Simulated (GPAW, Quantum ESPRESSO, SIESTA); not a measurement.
# Birch–Murnaghan line for tetragonal ZrO2, QE, PBE

Calculated with Quantum ESPRESSO 7.5: PBE; plane waves, GBRV 1.5 ultrasoft, 50/300 Ry; k-mesh 6×6×4. The volume is changed in steps from typed lattice constants. V0 = 11.536 Å³ an atom is where a Birch–Murnaghan fit to this level's pressures, the withheld one apart, crosses zero; rows within 2.5 % of V0 are left out, since F is ill-conditioned there. Shape and atoms were relaxed at QE, PBE at each point.

| volume (Å³/atom) | pressure (GPa) |
| --- | --- |
| 10.609 | ? |
| 10.84 | 11.81 |
| 11.071 | 7.498 |
| 11.993 | -5.425 |
| 12.224 | -7.553 |
| 12.454 | -9.298 |

**Question.** Fit the third-order Birch–Murnaghan equation to the rows given and extrapolate to the withheld row.

**Working.**

Take the Eulerian strain f = ½[(V0/V)^(2/3) − 1] and the normalised pressure F = P / [3f(1 + 2f)^(5/2)]. The third-order Birch–Murnaghan equation is then the line F = B0 + (3/2)B0(B′ − 4) f, so u = f and v = F.

```
     u = f  v = F (GPa)
 0.0211795      167.560
 0.0139043      167.839
-0.0127839      150.916
-0.0189414      146.391
-0.0248826      141.513
```

With n = 5: mean u = -0.00430483, mean v = 154.844, Σ(u − ū)² = 0.0016906, Σ(u − ū)(v − v̄) = 0.99204. Slope b = 0.99204 / 0.0016906 = 586.80; intercept a = v̄ − b ū = 157.37.

So B0 = 157.4 GPa and B′ = 4 + 2b/(3a) = 6.49. At the withheld volume f = 0.02872, F = 174.2 GPa, and P = 3f(1 + 2f)^(5/2) F.

Prediction at 10.609: 17.26 GPa. The run gave 16.88 GPa, so the fit is high by 0.38 GPa (2.2 % of the value).

A fit to this level's energies over the whole scan gives V0 = 11.554 Å³, B0 = 155.2 GPa and B′ = 6.32. Among the rows given, the largest miss of the fit is at 10.84, by 0.16 GPa (0.60 % of the range of the table).

Limits: The nuclei are static. The DFT runs use Fermi–Dirac occupations of width 0.01 eV, and energies are free energies. Tetragonal ZrO2 is a high-temperature form. The pressures scatter by 0.08 GPa r.m.s. about a smooth curve, which shows enlarged in F and loosens B′.

Wall times in the study that this comes from, which may hold more runs than are used here (Quantum ESPRESSO's pw.x, PBE, ZrO2, 6 atoms, k-mesh 6×6×4), all on 2 MPI ranks of Arm Neoverse N1, shared host:

| run | runs | wall time |
| --- | --- | --- |
| cell relaxation | 9 | 2.4 to 6.1 min each |
| SCF | 9 | 38 to 48 s each |

[Logs are printed without paths, hosts, clocks, repeated set-up lines and the standing remarks that a program may print on its own settings, such as how far it seeks lower states.]

[Hosts, paths, dates, database ids (printed as entryN), source tags and the programs' standing remarks are cut or masked in the printed files.]
